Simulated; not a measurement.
# Calculated records

```
Sc2NS2 MXene monolayer in a perpendicular field
1.0
     3.29368    0.00000    0.00000
    -1.64684    2.85241    0.00000
     0.00000    0.00000   23.87886
S Sc N
2 2 1
Direct
  0.33333 0.66667 0.37690
  0.66667 0.33333 0.62310
  0.66667 0.33333 0.44685
  0.33333 0.66667 0.55315
  0.00000 0.00000 0.50000
# method: plane-wave DFT, PBE-D3(BJ), built-in PAW (set soft_1); PAW set soft_1 (and 11 further levels or steps)
# program: unnamed code
# settings of one run: cutoff 420 eV, 18×18×1 k-mesh, smearing width 0.02585 eV, 1 layers, stack Sc2NS2 MXene monolayer, PAW set soft 1
# cost: 19 runs, 6.5 min in all on 4 threads of Arm Neoverse N1, shared host (the runs of this entry)
# notes: This run has no spin polarisation although its electron count is odd. The program’s warnings: xc potential rough in thin density. Across the functionals the thickness runs from 7.71 to 7.78 Å; those runs use a coarser k-mesh, so they are to be compared with each other. There is no gap over 0.03 eV, with or without the field. The main runs have no spin polarisation; a magnetic state could lie lower and would change these results. The MXene’s terminations sit over the metal atoms of its far layer; the site over carbon or nitrogen, which some compounds prefer, was not run.
# gap without field: none
# work function, upper face: 6.78 eV
# equivalent conductor thickness, atoms held: 7.80 Å
# equivalent conductor thickness, atoms relaxed: 7.84 Å
# equivalent conductor thickness, LDA: 7.78 Å
# equivalent conductor thickness, PBE: 7.76 Å
# equivalent conductor thickness, r2SCAN: 7.71 Å
# equivalent conductor thickness, HSE06: 7.71 Å
```

[Logs are printed without paths, hosts, clocks, repeated set-up lines and the standing remarks that a program may print on its own settings, such as how far it seeks lower states.]

[Hosts, paths, dates, database ids (printed as entryN), source tags and the programs' standing remarks are cut or masked in the printed files.]

[Maps of the electrostatic potential energy from the program leave out the sawtooth potential of an applied field or a dipole correction, so their vacuum need not be flat; planar profiles and work functions include it.]
